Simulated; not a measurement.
## Current across vacuum gaps: Mg(0001) / 3.5 Å vacuum / Mg(0001) and others

Wanted: the decay constant and apparent barrier from a series of gaps about Mg(0001) / 3.5 Å vacuum / Mg(0001).

Program: an electronic-structure code. Level of theory: plane-wave DFT, LDA, PAW files; density and current solved under bias between two reservoirs (Landauer), atoms on ideal sites. Results are calculated unless marked as measured.

Most raw output is cut from this account.

## Step 1: Starting point

The cell holds 20 atoms: 20 Mg. Cell: a = 3.209 Å, b = 3.209 Å, c = 64.393 Å, α = 90.0°, β = 90.0°, γ = 120.0°. It derives from Mg. Regions: left lead, 10 atoms (10 Mg); right lead, 10 atoms (10 Mg). Vacuum lies along c.

## Step 2: Gap of 3.5 Å

The density is solved on a 7×7 mesh with one point along the slab's normal, since vacuum closes the cell; the transmission takes a finer 16×16 mesh, because tunnelling weighs small parts of the zone. The current is taken at 300 K, and the energy step of 0.036 eV resolves that Fermi function; the density is filled with the wider smearing of 0.1 eV, which the coarser mesh needs. The outer part of each lead acts as a reservoir.

The input, input.yaml:

```yaml
crystal:
  lattice:
    - [3.20927, 0.0, 0.0]
    - [-1.604635, 2.7793093476, 0.0]
    - [0.0, 0.0, 64.39297]
  atoms:
    - { symbol: Mg, position: [0.3333333333, 0.6666666667, 0.1087075188] }
    - { symbol: Mg, position: [0.6666666667, 0.3333333333, 0.1491648079] }
    - { symbol: Mg, position: [0.3333333333, 0.6666666667, 0.1896220969] }
    - { symbol: Mg, position: [0.6666666667, 0.3333333333, 0.230079386] }
    - { symbol: Mg, position: [0.3333333333, 0.6666666667, 0.270536675] }
    - { symbol: Mg, position: [0.6666666667, 0.3333333333, 0.3109939641] }
    - { symbol: Mg, position: [0.3333333333, 0.6666666667, 0.3514512531] }
    - { symbol: Mg, position: [0.6666666667, 0.3333333333, 0.3919085422] }
    - { symbol: Mg, position: [0.3333333333, 0.6666666667, 0.4323658312] }
    - { symbol: Mg, position: [0.6666666667, 0.3333333333, 0.4728231203] }
    - { symbol: Mg, position: [0.6666666667, 0.3333333333, 0.5271768797] }
    - { symbol: Mg, position: [0.3333333333, 0.6666666667, 0.5676341688] }
    - { symbol: Mg, position: [0.6666666667, 0.3333333333, 0.6080914578] }
    - { symbol: Mg, position: [0.3333333333, 0.6666666667, 0.6485487469] }
    - { symbol: Mg, position: [0.6666666667, 0.3333333333, 0.6890060359] }
    - { symbol: Mg, position: [0.3333333333, 0.6666666667, 0.729463325] }
    - { symbol: Mg, position: [0.6666666667, 0.3333333333, 0.769920614] }
    - { symbol: Mg, position: [0.3333333333, 0.6666666667, 0.8103779031] }
    - { symbol: Mg, position: [0.6666666667, 0.3333333333, 0.8508351921] }
    - { symbol: Mg, position: [0.3333333333, 0.6666666667, 0.8912924812] }
kpoints:
  mp_grid: { grid: [7, 7, 1] }
hamiltonian:
  xc: lda
scf:
  occupations: { method: fermi_dirac, width: 0.1 }
  max_iter: 80
output:
  current_voltage:
    leads: [[4, 6], [14, 16]]
    bias: [0.25, 0.5, 1.0]
    kmesh: [16, 16]
    de: 0.036
    electrode_ends: [9, 10]
  write_potential: true
  write_density: true
  volumetric_format: npy
  elf: true
```

On the command line:

```sh
> dft run input.yaml --threads 8 --pin off --max-ram 14336MiB --backend cpu --events-out ev --progress --plain --runs-dir out
```

It took 1.9 min on 8 threads of Intel Xeon 6975P-C (Granite Rapids), shared host; peak memory 3.4 GiB; 10 min of CPU time.

This step gave:

```yaml
free_energy: -38030.9830 eV
energy_at_zero_smearing: -38030.8405 eV
fermi_energy: 3.702 eV
conductance_at_0_v: 5.94e14 S/m²
conductance_at_0_v_per_cell: 0.6839 G₀
current_at_0p25_v: 1.23e-5 A
voltage_drop_at_0p25_v: 0.08747 V
current_at_0p5_v: 2.28e-5 A
voltage_drop_at_0p5_v: 0.1835 V
current_at_1_v: 3.85e-5 A
voltage_drop_at_1_v: 0.4085 V
cell_area: 8.920 Å²
i_v_at_the_lowest_positive_bias_per_cell: 0.6353 G₀
```

Cell area 8.920 Å². Current through one cell, I against bias:

```csv
bias (V),"current through one cell, I (μA)"
0.000,0
0.250,12.3
0.500,22.8
1.000,38.5
```

Curves for up to five of the biases; the window between the two Fermi levels is ±V/2. The transmission per spin, zone mean by energy, zero at the mean Fermi level; read off at these points:

```csv
energy (eV),0 V,0.25 V,0.5 V,1 V
-0.792,-,-,-,0.500
-0.684,-,-,-,0.459
-0.576,-,-,-,0.487
-0.468,-,-,0.522,0.450
-0.324,-,0.563,0.463,0.417
-0.252,0.620,0.561,0.532,0.437
-0.216,0.585,0.568,0.535,0.444
-0.108,0.621,0.618,0.597,0.490
0.000,0.682,0.590,0.585,0.504
0.072,0.722,0.666,0.585,0.495
0.108,0.685,0.682,0.586,0.470
0.180,0.740,0.657,0.605,0.473
0.216,0.731,0.675,0.609,0.484
0.324,-,0.691,0.687,0.525
0.468,-,-,0.672,0.665
0.576,-,-,-,0.716
0.684,-,-,-,0.751
0.792,-,-,-,0.712
```

Table of open channels of the leads at 0 V, zone mean by energy, zero at the Fermi level:

```csv
energy (eV),channels left,channels right
-0.288,0.848,0.848
-0.252,0.918,0.918
-0.216,0.848,0.848
-0.180,0.895,0.895
-0.144,0.895,0.895
-0.108,0.941,0.941
-0.072,0.941,0.941
-0.036,1.04,1.04
0.000,1.13,1.13
0.036,1.06,1.06
0.072,1.06,1.06
0.108,0.965,0.965
0.144,1.01,1.01
0.180,1.08,1.08
0.216,1.06,1.06
0.252,1.01,1.01
0.288,1.04,1.04
```

Hartree potential energy less that at 0 V, planar mean against z:

```csv
z (Å),0.25 V (eV),0.5 V (eV),1 V (eV)
2.5,0.0587,0.110,0.224
5.0,0.116,0.220,0.435
7.5,0.127,0.246,0.470
10.0,0.118,0.231,0.451
12.5,0.106,0.208,0.405
15.0,0.0900,0.179,0.354
17.5,0.0808,0.161,0.328
20.0,0.0531,0.111,0.246
22.5,0.0594,0.129,0.281
25.0,0.0294,0.0774,0.207
27.5,0.0244,0.0627,0.173
30.0,0.0198,0.0431,0.117
32.5,-0.0213,-0.0601,-0.129
35.0,-0.0213,-0.0490,-0.106
37.5,-0.0222,-0.0392,-0.0647
40.0,-0.0205,-0.0337,-0.0799
42.5,-0.0506,-0.101,-0.214
45.0,-0.0563,-0.117,-0.257
47.5,-0.0836,-0.169,-0.352
50.0,-0.0961,-0.196,-0.410
52.5,-0.112,-0.228,-0.472
55.0,-0.120,-0.243,-0.503
57.5,-0.126,-0.257,-0.537
60.0,-0.111,-0.211,-0.424
62.5,-0.0515,-0.0975,-0.191
```

ELF in the ca plane at fractional y = 0.333, with atoms of Mg within 0.2 Å of it. It is the smooth field of the valence electrons, not physical close to the nuclei.

Ten even steps from '0' (0.00) to '9' (0.75), each cell a mean:
```
65456752121157754567621111366656787531000000
78887731455127788887513553157889997531000000
88888722535226888887415344157899997531000000
77777731444137777787513442167889997531000000
64446752111257654467631111466545687531000000
31114666444666421135665445665211257531000000
20013667777766310025667777664101146531000000
31114665433566421136664335665211267531000000
```
Columns run along c (16.0 Å, from fractional 0.72 to 0.97 of the cell), rows up along a (3.2 Å). Atoms in or near the plane, at fractional coordinates: Mg at (0.77, 0.67), Mg at (0.85, 0.67).

Valence density in the ca plane at fractional y = 0.333, with atoms of Mg within 0.2 Å of it. It is the smooth field of the valence electrons, not physical close to the nuclei.

Ten steps, logarithmic in the rise over the least value, from '0' (0 e/Å³) to '9' (23 e/Å³), each cell a mean:
```
00000000121000000000001221000000000000000000
00000001686200000000014874000000000000000000
00000002898300000000016995100000000000000000
00000001576100000000004773000000000000000000
00000000121000000000001211000000000000000000
00000000000000000000000000000000000000000000
00100000000000001000000000000011000000000000
00000000000000000000000000000000000000000000
```
Columns run along c (16.0 Å, from fractional 0.72 to 0.97 of the cell), rows up along a (3.2 Å). Atoms in or near the plane, at fractional coordinates: Mg at (0.77, 0.67), Mg at (0.85, 0.67).

Electrostatic potential energy in the ca plane at fractional y = 0.333, with atoms of Mg within 0.2 Å of it. With pseudopotentials it is smooth inside the atoms' cores, unlike the true potential.

Ten even steps from '0' (-46 eV) to '9' (8 eV), each cell a mean:
```
99999998766899999999987667899999999999999999
99999986201689999999973004899999999999999999
99999985000589999999971003799999999999999999
99999987302689999999984115899999999999999999
99899998767899998999987668999988999999999999
88889999989999988889999889999888899999999999
88788999999999987889999999999887899999999999
98889999888999988889999889999888899999999999
```
Columns run along c (16.0 Å, from fractional 0.72 to 0.97 of the cell; values clipped at the 3rd and 97th percentile), rows up along a (3.2 Å). Atoms in or near the plane, at fractional coordinates: Mg at (0.77, 0.67), Mg at (0.85, 0.67).

I/V at 0.25 V is 0.6353 G0 per cell.

By hand: at 1 V the transmission averages 0.494 per spin between −V/2 and V/2, so I ≈ G0 T V = 7.748×10⁻⁵ S × 0.494 × 1 V = 3.8e-5 A, against 3.8e-5 A from the program's sum.

## Step 3: The sweep at 4.5 Å, gap 4.5 A, plane to plane

The electrodes are moved to 4.5 Å; the physical settings stay.

The cell differs from the one that the last finished run ended in (c 64.393 → 65.393 Å).

The input, input.yaml:

```yaml
crystal:
  lattice:
    - [3.20927, 0.0, 0.0]
    - [-1.604635, 2.7793093476, 0.0]
    - [0.0, 0.0, 65.39297]
  atoms:
    - { symbol: Mg, position: [0.3333333333, 0.6666666667, 0.1070451457] }
    - { symbol: Mg, position: [0.6666666667, 0.3333333333, 0.1468837552] }
    - { symbol: Mg, position: [0.3333333333, 0.6666666667, 0.1867223648] }
    - { symbol: Mg, position: [0.6666666667, 0.3333333333, 0.2265609744] }
    - { symbol: Mg, position: [0.3333333333, 0.6666666667, 0.2663995839] }
    - { symbol: Mg, position: [0.6666666667, 0.3333333333, 0.3062381935] }
    - { symbol: Mg, position: [0.3333333333, 0.6666666667, 0.3460768031] }
    - { symbol: Mg, position: [0.6666666667, 0.3333333333, 0.3859154126] }
    - { symbol: Mg, position: [0.3333333333, 0.6666666667, 0.4257540222] }
    - { symbol: Mg, position: [0.6666666667, 0.3333333333, 0.4655926317] }
    - { symbol: Mg, position: [0.6666666667, 0.3333333333, 0.5344073683] }
    - { symbol: Mg, position: [0.3333333333, 0.6666666667, 0.5742459778] }
    - { symbol: Mg, position: [0.6666666667, 0.3333333333, 0.6140845874] }
    - { symbol: Mg, position: [0.3333333333, 0.6666666667, 0.6539231969] }
    - { symbol: Mg, position: [0.6666666667, 0.3333333333, 0.6937618065] }
    - { symbol: Mg, position: [0.3333333333, 0.6666666667, 0.7336004161] }
    - { symbol: Mg, position: [0.6666666667, 0.3333333333, 0.7734390256] }
    - { symbol: Mg, position: [0.3333333333, 0.6666666667, 0.8132776352] }
    - { symbol: Mg, position: [0.6666666667, 0.3333333333, 0.8531162448] }
    - { symbol: Mg, position: [0.3333333333, 0.6666666667, 0.8929548543] }
kpoints:
  mp_grid: { grid: [7, 7, 1] }
hamiltonian:
  xc: lda
scf:
  occupations: { method: fermi_dirac, width: 0.1 }
  max_iter: 80
output:
  current_voltage:
    leads: [[4, 6], [14, 16]]
    bias: [0.25, 0.5, 1.0]
    kmesh: [16, 16]
    de: 0.036
    electrode_ends: [9, 10]
  write_potential: true
  write_density: true
  volumetric_format: npy
```

Elapsed: 97 s, on 8 threads; peak memory 3.4 GiB; 9.8 min of CPU time.

This step gave:

```yaml
free_energy: -38030.7643 eV
energy_at_zero_smearing: -38030.6204 eV
fermi_energy: 3.592 eV
conductance_at_0_v: 2.14e14 S/m²
conductance_at_0_v_per_cell: 0.2468 G₀
current_at_0p25_v: 4.26e-6 A
voltage_drop_at_0p25_v: 0.2007 V
current_at_0p5_v: 7.37e-6 A
voltage_drop_at_0p5_v: 0.4094 V
current_at_1_v: 1.48e-5 A
voltage_drop_at_1_v: 0.8206 V
i_v_at_the_lowest_positive_bias_per_cell: 0.2200 G₀
```

Cell area 8.920 Å². The current through one cell, I by bias:

```csv
bias (V),"current through one cell, I (μA)"
0.000,0
0.250,4.26
0.500,7.37
1.000,14.8
```

I/V at 0.25 V is 0.2200 G0 per cell, against 0.6353 at 3.5 Å.

## Step 4: Gap of 5.5 Å, plane to plane

The gap changes to 5.5 Å.

The cell differs from the one that the last finished run ended in (c 65.393 → 66.393 Å).

The input, input.yaml:

```yaml
crystal:
  lattice:
    - [3.20927, 0.0, 0.0]
    - [-1.604635, 2.7793093476, 0.0]
    - [0.0, 0.0, 66.39297]
  atoms:
    - { symbol: Mg, position: [0.3333333333, 0.6666666667, 0.1054328493] }
    - { symbol: Mg, position: [0.6666666667, 0.3333333333, 0.1446714163] }
    - { symbol: Mg, position: [0.3333333333, 0.6666666667, 0.1839099832] }
    - { symbol: Mg, position: [0.6666666667, 0.3333333333, 0.2231485502] }
    - { symbol: Mg, position: [0.3333333333, 0.6666666667, 0.2623871172] }
    - { symbol: Mg, position: [0.6666666667, 0.3333333333, 0.3016256842] }
    - { symbol: Mg, position: [0.3333333333, 0.6666666667, 0.3408642511] }
    - { symbol: Mg, position: [0.6666666667, 0.3333333333, 0.3801028181] }
    - { symbol: Mg, position: [0.3333333333, 0.6666666667, 0.4193413851] }
    - { symbol: Mg, position: [0.6666666667, 0.3333333333, 0.4585799521] }
    - { symbol: Mg, position: [0.6666666667, 0.3333333333, 0.5414200479] }
    - { symbol: Mg, position: [0.3333333333, 0.6666666667, 0.5806586149] }
    - { symbol: Mg, position: [0.6666666667, 0.3333333333, 0.6198971819] }
    - { symbol: Mg, position: [0.3333333333, 0.6666666667, 0.6591357489] }
    - { symbol: Mg, position: [0.6666666667, 0.3333333333, 0.6983743158] }
    - { symbol: Mg, position: [0.3333333333, 0.6666666667, 0.7376128828] }
    - { symbol: Mg, position: [0.6666666667, 0.3333333333, 0.7768514498] }
    - { symbol: Mg, position: [0.3333333333, 0.6666666667, 0.8160900168] }
    - { symbol: Mg, position: [0.6666666667, 0.3333333333, 0.8553285837] }
    - { symbol: Mg, position: [0.3333333333, 0.6666666667, 0.8945671507] }
kpoints:
  mp_grid: { grid: [7, 7, 1] }
hamiltonian:
  xc: lda
scf:
  occupations: { method: fermi_dirac, width: 0.1 }
  max_iter: 80
output:
  current_voltage:
    leads: [[4, 6], [14, 16]]
    bias: [0.25, 0.5, 1.0]
    kmesh: [16, 16]
    de: 0.036
    electrode_ends: [9, 10]
  write_potential: true
  write_density: true
  volumetric_format: npy
```

Run time: 88 s. Hardware: 8 threads; peak memory 3.3 GiB.

Numbers from this step:

```yaml
free_energy: -38030.6703 eV
energy_at_zero_smearing: -38030.5254 eV
fermi_energy: 3.485 eV
conductance_at_0_v: 5.08e13 S/m²
conductance_at_0_v_per_cell: 0.05848 G₀
current_at_0p25_v: 1.04e-6 A
voltage_drop_at_0p25_v: 0.2384 V
current_at_0p5_v: 1.85e-6 A
voltage_drop_at_0p5_v: 0.4781 V
current_at_1_v: 3.90e-6 A
voltage_drop_at_1_v: 0.9546 V
i_v_at_the_lowest_positive_bias_per_cell: 0.05344 G₀
```

Cell area 8.920 Å². Table of current through one cell, I by bias:

```csv
bias (V),"current through one cell, I (μA)"
0.000,0
0.250,1.04
0.500,1.85
1.000,3.90
```

I/V at 0.25 V is 0.05344 G0 per cell, against 0.2200 at 4.5 Å.

## Step 5: Gap of 6.5 Å, plane to plane

The electrodes are moved to 6.5 Å; the physical settings stay.

The cell differs from the one that the last finished run ended in (c 66.393 → 67.393 Å).

The input, input.yaml:

```yaml
crystal:
  lattice:
    - [3.20927, 0.0, 0.0]
    - [-1.604635, 2.7793093476, 0.0]
    - [0.0, 0.0, 67.39297]
  atoms:
    - { symbol: Mg, position: [0.3333333333, 0.6666666667, 0.1038684005] }
    - { symbol: Mg, position: [0.6666666667, 0.3333333333, 0.1425247322] }
    - { symbol: Mg, position: [0.3333333333, 0.6666666667, 0.1811810638] }
    - { symbol: Mg, position: [0.6666666667, 0.3333333333, 0.2198373955] }
    - { symbol: Mg, position: [0.3333333333, 0.6666666667, 0.2584937272] }
    - { symbol: Mg, position: [0.6666666667, 0.3333333333, 0.2971500588] }
    - { symbol: Mg, position: [0.3333333333, 0.6666666667, 0.3358063905] }
    - { symbol: Mg, position: [0.6666666667, 0.3333333333, 0.3744627222] }
    - { symbol: Mg, position: [0.3333333333, 0.6666666667, 0.4131190538] }
    - { symbol: Mg, position: [0.6666666667, 0.3333333333, 0.4517753855] }
    - { symbol: Mg, position: [0.6666666667, 0.3333333333, 0.5482246145] }
    - { symbol: Mg, position: [0.3333333333, 0.6666666667, 0.5868809462] }
    - { symbol: Mg, position: [0.6666666667, 0.3333333333, 0.6255372778] }
    - { symbol: Mg, position: [0.3333333333, 0.6666666667, 0.6641936095] }
    - { symbol: Mg, position: [0.6666666667, 0.3333333333, 0.7028499412] }
    - { symbol: Mg, position: [0.3333333333, 0.6666666667, 0.7415062728] }
    - { symbol: Mg, position: [0.6666666667, 0.3333333333, 0.7801626045] }
    - { symbol: Mg, position: [0.3333333333, 0.6666666667, 0.8188189362] }
    - { symbol: Mg, position: [0.6666666667, 0.3333333333, 0.8574752678] }
    - { symbol: Mg, position: [0.3333333333, 0.6666666667, 0.8961315995] }
kpoints:
  mp_grid: { grid: [7, 7, 1] }
hamiltonian:
  xc: lda
scf:
  occupations: { method: fermi_dirac, width: 0.1 }
  max_iter: 80
output:
  current_voltage:
    leads: [[4, 6], [14, 16]]
    bias: [0.25, 0.5, 1.0]
    kmesh: [16, 16]
    de: 0.036
    electrode_ends: [9, 10]
  write_potential: true
  write_density: true
  volumetric_format: npy
```

Wall time 1.7 min (8 threads); peak memory 3.4 GiB; 10 min of CPU time.

This step gave:

```
free energy                               : -38030.6399 eV
energy at zero smearing                   : -38030.4944 eV
Fermi energy                              : 3.381 eV
conductance at 0 V                        : 9.95e12 S/m²
conductance at 0 V per cell               : 0.01145 G₀
current at 0.25 V                         : 2.09e-7 A
voltage drop at 0.25 V                    : 0.2471 V
current at 0.5 V                          : 3.88e-7 A
voltage drop at 0.5 V                     : 0.4944 V
current at 1 V                            : 8.22e-7 A
voltage drop at 1 V                       : 0.9884 V
I/V at the lowest positive bias, per cell : 0.01077 G₀
```

Cell area 8.920 Å². Table of current through one cell, I by bias:

```csv
bias (V),"current through one cell, I (μA)"
0.000,0
0.250,0.209
0.500,0.388
1.000,0.822
```

I/V at 0.25 V is 0.01077 G0 per cell, against 0.05344 at 5.5 Å.

By hand for the two widest gaps: β = ln(0.0534/0.0108) / (6.5 − 5.5) Å = 1.60 Å⁻¹, and ħ²β²/8m = 0.9525 eV Å² × β² = 2.44 eV.

## Step 6: The ladder

Times are for 8 threads of Intel Xeon 6975P-C (Granite Rapids), shared host. The runs compared:

```csv
no.,"gap (A, plane to plane)","I/V at the lowest positive bias, per cell (G₀)",current at 0.25 V (A),current at 0.5 V (A),time,memory (GiB)
1,3.5,0.6353,1.23e-5,2.28e-5,1.9 min,3.4
2,4.5,0.2200,4.26e-6,7.37e-6,97 s,3.4
3,5.5,0.05344,1.04e-6,1.85e-6,88 s,3.3
4,6.5,0.01077,2.09e-7,3.88e-7,1.7 min,3.4
```

The runs together. Table of transmission per spin at 0 V, zone mean by energy, zero at the Fermi level:

```csv
energy (eV),3.5,4.5,5.5,6.5
-0.288,0.601,0.209,0.0445,0.00781
-0.252,0.620,0.201,0.0435,0.00784
-0.216,0.585,0.202,0.0450,0.00822
-0.180,0.605,0.210,0.0474,0.00876
-0.144,0.597,0.213,0.0495,0.00927
-0.108,0.621,0.222,0.0519,0.00982
-0.072,0.627,0.229,0.0541,0.0104
-0.036,0.664,0.238,0.0563,0.0109
0.000,0.682,0.248,0.0585,0.0114
0.036,0.706,0.253,0.0603,0.0119
0.072,0.722,0.264,0.0633,0.0126
0.108,0.685,0.260,0.0646,0.0132
0.144,0.706,0.268,0.0670,0.0139
0.180,0.740,0.279,0.0695,0.0145
0.216,0.731,0.294,0.0701,0.0150
0.252,0.692,0.266,0.0931,0.0196
0.288,0.688,0.287,0.0729,0.0162
```

## Step 7: What came out

| Property | Result |
| --- | --- |
| I/V at 0.25 V, gap 3.5 Å | 0.6353 G0 per cell |
| I/V at 0.25 V, gap 4.5 Å | 0.2200 G0 per cell |
| I/V at 0.25 V, gap 5.5 Å | 0.05344 G0 per cell |
| I/V at 0.25 V, gap 6.5 Å | 0.01077 G0 per cell |
| decay constant β over all gaps | 1.36 Å⁻¹ |
| decay constant β between the two widest gaps | 1.60 Å⁻¹ |
| apparent barrier ħ²β²/8m from the widest gaps | 2.44 eV |

**Reading.** Between the two widest gaps the current (at 0.25 V) falls by a factor of 5.0 per ångström (β = 1.6 Å⁻¹), an apparent barrier of 2.4 eV. The gaps are counted from plane to plane of nuclei. Over all gaps β is 1.4 Å⁻¹, lower, since the current saturates towards contact (0.64 G0 per cell at 3.5 Å). An apparent barrier under the work function is expected while the two surface potentials overlap. At 1 V the share of the bias that falls between the cuts in the two leads rises from 41 % at 3.5 Å to 98.8 % at 6.5 Å. On every other k-point the current at 4.5 Å differs by up to 16 % (at 0.25 V), so the mesh isn't converged.

[Logs are printed without paths, hosts, clocks, repeated set-up lines and the standing remarks that a program may print on its own settings, such as how far it seeks lower states.]

[Hosts, paths, dates, database ids (printed as entryN), source tags and the programs' standing remarks are cut or masked in the printed files.]
